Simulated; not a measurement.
# Fluorite-type ZrO2, displaced supercell (96 atoms): a short ab initio trajectory, part 3 of 3

How do the atoms of fluorite-type ZrO2, displaced supercell (96 atoms) move, and what local order do they keep?

Kohn-Sham DFT, PBEsol, PAW (set soft_2), plane waves.

The cell: 32 Zr and 64 O. Only the Γ point is sampled, in a cell whose shortest periodic width is 10 Å.

So far. Step 3 (Dynamics started at 900 K): Over the second half of 190 fs the temperature averages 1096 K, falling from about 1181 to 1006 K (means over the first and last quarter of that half). The conserved energy stays within 0.29 meV/atom, peak to peak. From first frame to last O has the largest mean square displacement, 0.15 Å² at the end; the farthest move is 0.68 Å. The mean temperature of 1096 K lies well off the 900 K of the input, so the thermostat hasn't yet brought the run to equilibrium.

### Step 5. Single point at the last frame

The last frame is solved again with fuller output, to read the electronic structure of a thermally displaced geometry.

Contents of input.yaml:

```yaml
crystal:
  lattice:
    - [10.14, 0.0, 0.0]
    - [0.0, 10.14, 0.0]
    - [0.0, 0.0, 10.14]
  atoms:
    - { symbol: Zr, position: [0.98163, 0.00169, 0.99685] }
    - { symbol: O, position: [0.11455, 0.12972, 0.10377] }
    - { symbol: O, position: [0.32912, 0.3553, 0.34866] }
    - { symbol: Zr, position: [0.99736, 0.25618, 0.25166] }
    [... 86 atom lines left out ...]
    - { symbol: Zr, position: [0.75055, 0.48656, 0.7495] }
    - { symbol: O, position: [0.91685, 0.63331, 0.91963] }
    - { symbol: O, position: [0.63957, 0.86663, 0.62843] }
    - { symbol: Zr, position: [0.74625, 0.76454, 0.49971] }
    - { symbol: O, position: [0.88462, 0.87957, 0.59863] }
    - { symbol: O, position: [0.65845, 0.63296, 0.86471] }
kpoints:
  mp_grid: { grid: [1, 1, 1] }
hamiltonian:
  xc: pbesol
scf:
  occupations: { method: fixed }
output:
  forces: true
  stress: true
  populations: true
  dos:
    method: { smearing: { sigma: 0.08 } }
    de: 0.1
    projected: { site_lists: { O: [O], Zr: [Zr] } }
  eigenvalues: true
  write_density: true
  write_potential: true
  volumetric_format: npy
```

On the command line:

```console
dft run input.yaml --threads 4 --pin off --max-ram 8192MiB --backend cpu --events-out ev --progress --plain --runs-dir out
```

Numbers of over 12 decimals in the logs are rounded to 6 here.

The program printed:

```text
[...]
Crystal: 96 atoms, lattice volume = 1042.591 Å³
Basis set: ecut = 420 eV, 20341 PW (Γ), exchange–correlation on 144×144×144 points (8 copies of the dense FFT grid, shifted against one another)
Bands: 480, of which v1, the nominal top of the filled ones, is band 384 counted from 1 (383 counted from 0)
Symmetry: 1 space group operations
[...]
k-points: 1
[...]
SCF iter   1: F=—  HF=-168168.573187 eV  |F-HF|=—  |Δ(HF+E_count)|=         —  Δρ=1.72e-2  dr2=2.48e0  ethr=1.77e-3  ⟨swp⟩=5.0  Hψ=1560  notcnv=0  defer=93
[...]
SCF iter   9: F=-168167.966224 eV  HF=-168167.966224 eV  |F-HF|=3.23e-8  |Δ(HF+E_count)|=   4.77e-7  Δρ=3.15e-6  dr2=8.91e-8  ethr=1.30e-11  ⟨swp⟩=18.0  Hψ=3730  notcnv=0
SCF 1 converged in 9 iterations: F = -168167.966224 eV  dr2 = 8.91e-8
[...]
SCF converged after 9 iterations
Free energy (F): -168167.966224 eV
[...]
Internal energy: -168167.966224 eV  (E = F + TS)
E sigma→0 (E₀):  -168167.966224 eV
Fermi energy:    12.141356 eV
[...]
--- Forces (eV/Å), atoms counted from 1 ---
  atom   1  Zr     1.92107708    -0.79307494     0.15845751
  atom   2  O      0.58215837    -0.43047768    -1.05525014
  atom   3  O      1.21095260    -0.18608732    -1.22277540
  atom   4  Zr     0.74289030     0.61279966     0.28252419
  atom   5  O     -0.92679608    -0.37127878     0.75668778
  atom   6  O     -1.13220053    -0.52977080    -1.34348128
  atom   7  Zr     0.47090389    -2.04606819     0.25794516
  atom   8  O     -2.33127402     0.28531503    -0.52786942
  atom   9  O      0.69025218     0.95456147     0.19525407
  atom  10  Zr     0.20106643    -1.18901096    -2.29988151
  atom  11  O     -1.47393690    -0.19796886    -0.65889979
  atom  12  O      0.56765725     0.20189457     2.38876798
  atom  13  Zr     0.25684780    -0.78103228    -0.22368451
  atom  14  O     -0.64379600     1.10349118     1.07708658
[...]
atom  95  O     -0.72315954     0.95107516     0.70873809
  atom  96  O     -0.65742338    -0.33719883    -0.53001476
  max |Σ_I F_I| component: 5.80e-5 eV/Å
--- Stress (GPa, compression-positive) ---
        9.859066       0.164666      -1.150291
        0.164666       9.252607      -1.263839
       -1.150291      -1.263839      12.576422
  P = ⅓ Tr σ = 10.5627 GPa (105.627 kbar)
--- Band table (eV) ---
[...]
--- Löwdin populations: 96 sites ---
  site symbol       q [e]
     0     Zr     10.6072
     1      O      6.6394
     2      O      6.6023
[...]
95      O      6.6538
  spilling = 0.004458 (of n_electrons = 768.000000)
```

Elapsed: 28 s, on 4 threads of Arm Neoverse V2, shared host; peak memory 1.6 GiB; 1.8 min of CPU time.

Read from the output:

| Property | Result |
| --- | --- |
| free energy | -168167.9662 eV |
| free energy per atom | -1751.7496 eV/atom |
| SCF cycles | 9 |
| pressure | 10.56 GPa |
| r.m.s. force component | 1.173 eV/Å |
| longest force | 4.684 eV/Å |
| Fermi energy | 12.14 eV |
| gap (highest filled to lowest empty level) | 3.366 eV |
| spilling of the projection | 0.004458 |

Length of the force by element:

| element | coordination | atoms | mean length of the force (eV/Å) | spread | least | most |
| --- | --- | --- | --- | --- | --- | --- |
| O | all | 64 | 1.82 | 0.846 | 0.424 | 4.68 |
| Zr | all | 32 | 1.92 | 0.79 | 0.796 | 4.10 |

Löwdin charges by element (they lack the spilled electrons, 0.036 e an atom on average):

| element | coordination | atoms | mean charge (e) | spread | least | most |
| --- | --- | --- | --- | --- | --- | --- |
| O | all | 64 | -0.637 | 0.023 | -0.690 | -0.565 |
| Zr | all | 32 | 1.38 | 0.0367 | 1.30 | 1.44 |

Density of states as counts of states in windows of 1 eV (from the Fermi level), total and the larger projections:

| from (eV) | to (eV) | total | O p | Zr d |
| --- | --- | --- | --- | --- |
| -10 | -7 | 0.0 | 0.0 | 0.0 |
| -7 | -6 | 2.4 | 1.5 | 0.7 |
| -6 | -5 | 32.0 | 21.8 | 8.8 |
| -5 | -4 | 80.9 | 56.9 | 20.6 |
| -4 | -3 | 63.3 | 49.5 | 9.7 |
| -3 | -2 | 76.4 | 64.1 | 8.2 |
| -2 | -1 | 64.9 | 56.0 | 6.6 |
| -1 | 0 | 62.4 | 57.2 | 3.6 |
| 0 | 1 | 1.6 | 1.5 | 0.1 |
| 1 | 3 | 0.0 | 0.0 | 0.0 |
| 3 | 4 | 26.0 | 2.7 | 22.4 |
| 4 | 5 | 64.2 | 7.4 | 54.4 |

The curve was stored every 0.10 eV, coarse against its broadening of 0.08 eV, so these counts are rough.

With fixed occupations the program's Fermi level is the highest filled level; weight inside the gap is the broadening of levels at its edges.

Between -26 and -10 eV lie 243 more states.

The stored curve holds about 627 of the 768 electrons; the rest, give or take the few that broadening carries across the Fermi level, lie in deeper levels below its range.

The levels nearest the highest filled one (over half full), pooled over k-points and spins:

| level less the highest filled one (eV) | occupation |
| --- | --- |
| -0.332 | 2 |
| -0.298 | 2 |
| -0.230 | 2 |
| -0.196 | 2 |
| -0.117 | 2 |
| 0 | 2 |
| 3.37 | 0 |
| 3.38 | 0 |
| 3.47 | 0 |
| 3.60 | 0 |
| 3.61 | 0 |
| 3.66 | 0 |

Electrostatic potential energy in the bc plane at fractional x = 0.620, with atoms of O within 0.2 Å of it. With pseudopotentials it is smooth inside the atoms' cores, unlike the true potential.

Ten even steps from '0' (-32 eV) to '9' (16 eV), each cell a mean:
```
9999999999888778999988999999
9999999984138889988999998799
9995369982017999723799961159
9971028995359999723799950049
9983148999999999987888885589
9999888899999889999887899999
9999998899999889999987899999
9998999984248999767999864699
9941389971017998202799820279
9820179984148997202799841489
9963589899899888757999988999
8999998889999888999998899998
8999998888768999999998999998
9998899997104899965899984369
9952279997103999500499961028
9930059999768999610499972149
9974489999999888976888898899
8999999999999888999877789999
8999999999999888999876789999
9999999984369999878988864699
9854799961028997213899820169
9600399983259996102899830279
9721599999899888536888986799
9988999999998778999988899999
```
Columns run along b (10.1 Å; values clipped at the 3rd and 97th percentile), rows up along c (10.1 Å). Atoms in or near the plane, at fractional coordinates: O at (0.10, 0.09), O at (0.39, 0.41), O at (0.36, 0.13), O at (0.13, 0.35), O at (0.12, 0.60), O at (0.37, 0.89), O at (0.37, 0.63), O at (0.15, 0.84), O at (0.61, 0.11), O at (0.89, 0.38), O at (0.87, 0.12), O at (0.64, 0.37), O at (0.62, 0.62), O at (0.89, 0.86) and more.

Valence density in the bc plane at fractional x = 0.620, with atoms of O within 0.2 Å of it. It is the smooth field of the valence electrons, not physical close to the nuclei.

Ten even steps from '_' (0.1 e/Å³) to '@' (6.9 e/Å³), each cell a mean:
```
____________________..__________________________________
__________________--**--..________....__________....____
______::==::____..++@@**..______..====..______::++**::__
____..**@@++..____::==::________..====..______::####--__
____..==**--______________________....________..::::..__
________..______________________________________________
________________________________________________________
______..__________--++--________..::..________::--::____
____--++==..____..**@@**..____..++%%++..____..++%%++..__
__..==%%**..______--++--______..++%%++..______--++--..__
____::--::__________..__________..::..__________..______
________________________________________________________
____________________..::..______________________________
______....________..++##--________::::..______..--==::__
____::++++..______..++##--______::##%%--______::##@@++..
____--%%##::________..::..______::**##--______..==**--__
____..----..______________________......__________..____
________________________________________________________
________________________________________________________
________________..--==::________....__________..--::____
__..----..______::**@@==..____..++##--..____..++%%**..__
__::##%%==______..--++::______..**@@++..____..==##++..__
__..++**::__________..__________::--::________......____
____....________________________________________________
```
Columns run along b (10.1 Å), rows up along c (10.1 Å). Atoms in or near the plane, at fractional coordinates: O at (0.10, 0.09), O at (0.39, 0.41), O at (0.36, 0.13), O at (0.13, 0.35), O at (0.12, 0.60), O at (0.37, 0.89), O at (0.37, 0.63), O at (0.15, 0.84), O at (0.61, 0.11), O at (0.89, 0.38), O at (0.87, 0.12), O at (0.64, 0.37), O at (0.62, 0.62), O at (0.89, 0.86) and more.

Mean Löwdin charges: O -0.64, Zr +1.38 e (they miss 0.45 % of the electrons, so they add up to more than the cell's charge). The largest share in the top eV of filled states is O p (93 % of the projected weight), and in the lowest eV of empty states Zr d (88 % of the projected weight).

The surroundings of O50, which bears the longest force, nearest first, numbered as they follow in the input and with coordinates relative to it.

| atom | x | y | z | distance (Å) | bonds | Löwdin charge (e) | Fx | Fy | Fz (eV/Å) |
| --- | --- | --- | --- | --- | --- | --- | --- | --- | --- |
| O50 | 0.00 | 0.00 | 0.00 | 0.00 | 4 | -0.65 | 3.62 | 2.31 | 1.87 |
| Zr49 | -1.24 | -1.14 | -0.87 | 1.90 | 8 | 1.30 | 1.00 | -0.17 | -3.00 |
| Zr58 | 1.51 | 1.44 | -0.83 | 2.25 | 8 | 1.43 | -1.67 | 0.32 | -0.82 |
| Zr55 | 1.44 | -0.93 | 1.62 | 2.36 | 8 | 1.39 | -0.23 | -2.13 | 0.98 |
| O81 | 0.21 | -2.37 | 0.36 | 2.41 | 4 | -0.61 | 1.40 | -0.06 | 0.39 |
| O6 | -2.37 | 0.28 | 0.70 | 2.49 | 4 | -0.64 | -1.13 | -0.53 | -1.34 |
| O72 | 0.26 | 0.42 | -2.50 | 2.55 | 4 | -0.62 | 1.88 | -1.33 | 0.42 |
| O57 | 0.27 | 2.57 | 0.48 | 2.63 | 4 | -0.68 | 0.19 | -0.01 | 1.92 |
| Zr52 | -1.24 | 1.63 | 1.73 | 2.68 | 8 | 1.39 | 1.26 | -0.15 | 0.49 |
| O60 | 0.28 | 0.24 | 2.70 | 2.72 | 4 | -0.62 | -0.64 | 2.71 | -0.35 |
| O54 | 2.72 | 0.33 | 0.60 | 2.80 | 4 | -0.64 | -1.67 | -1.04 | -0.93 |

The column of bonds counts only the pairs O-Zr within 3.21 Å; other neighbours, such as metal atoms beside each other in a compound, aren't counted, and periodic images can show an atom twice.

### Step 6. Outcome

```json
{"mean temperature, second half": "1096 K", "temperature swing, second half": "71.23 K", "slope of the conserved energy against time, by least squares": "-0.4061 meV/atom/ps", "free energy per atom": "-1751.7496 eV/atom", "density": "6.28 g/cm³", "pressure": "10.56 GPa", "r.m.s. force component": "1.173 eV/Å", "gap (highest filled to lowest empty level)": "3.366 eV", "wall time of the 3 DFT runs": "30 min"}
```

**Reading.** Over the second half of 190 fs the temperature averages 1096 K, falling from about 1181 to 1006 K (means over the first and last quarter of that half). The conserved energy stays within 0.29 meV/atom, peak to peak. The mean temperature of 1096 K lies well off the 900 K of the input, so the thermostat hasn't yet brought the run to equilibrium. The run spans 0.19 ps, too short for its means to be equilibrium values. By these cutoffs all O atoms have 4 and all Zr atoms have 8 bonded neighbours. Between filled and empty levels lie 3.37 eV at Γ alone; the mesh holds the band edges only if they fold onto it, so the gap at this level can be narrower or closed, while semilocal functionals tend to narrow gaps against experiment.

What to keep in mind: The stress is far from hydrostatic: its diagonal is 9.9, 9.3, 12.6 GPa, compression counted positive. The pressure of 11 GPa is that of one thermal frame at a volume set beforehand, without the kinetic term.

[Logs are printed without paths, hosts, clocks, repeated set-up lines and the standing remarks that a program may print on its own settings, such as how far it seeks lower states.]

[Hosts, paths, dates, database ids (printed as entryN), source tags and the programs' standing remarks are cut or masked in the printed files.]
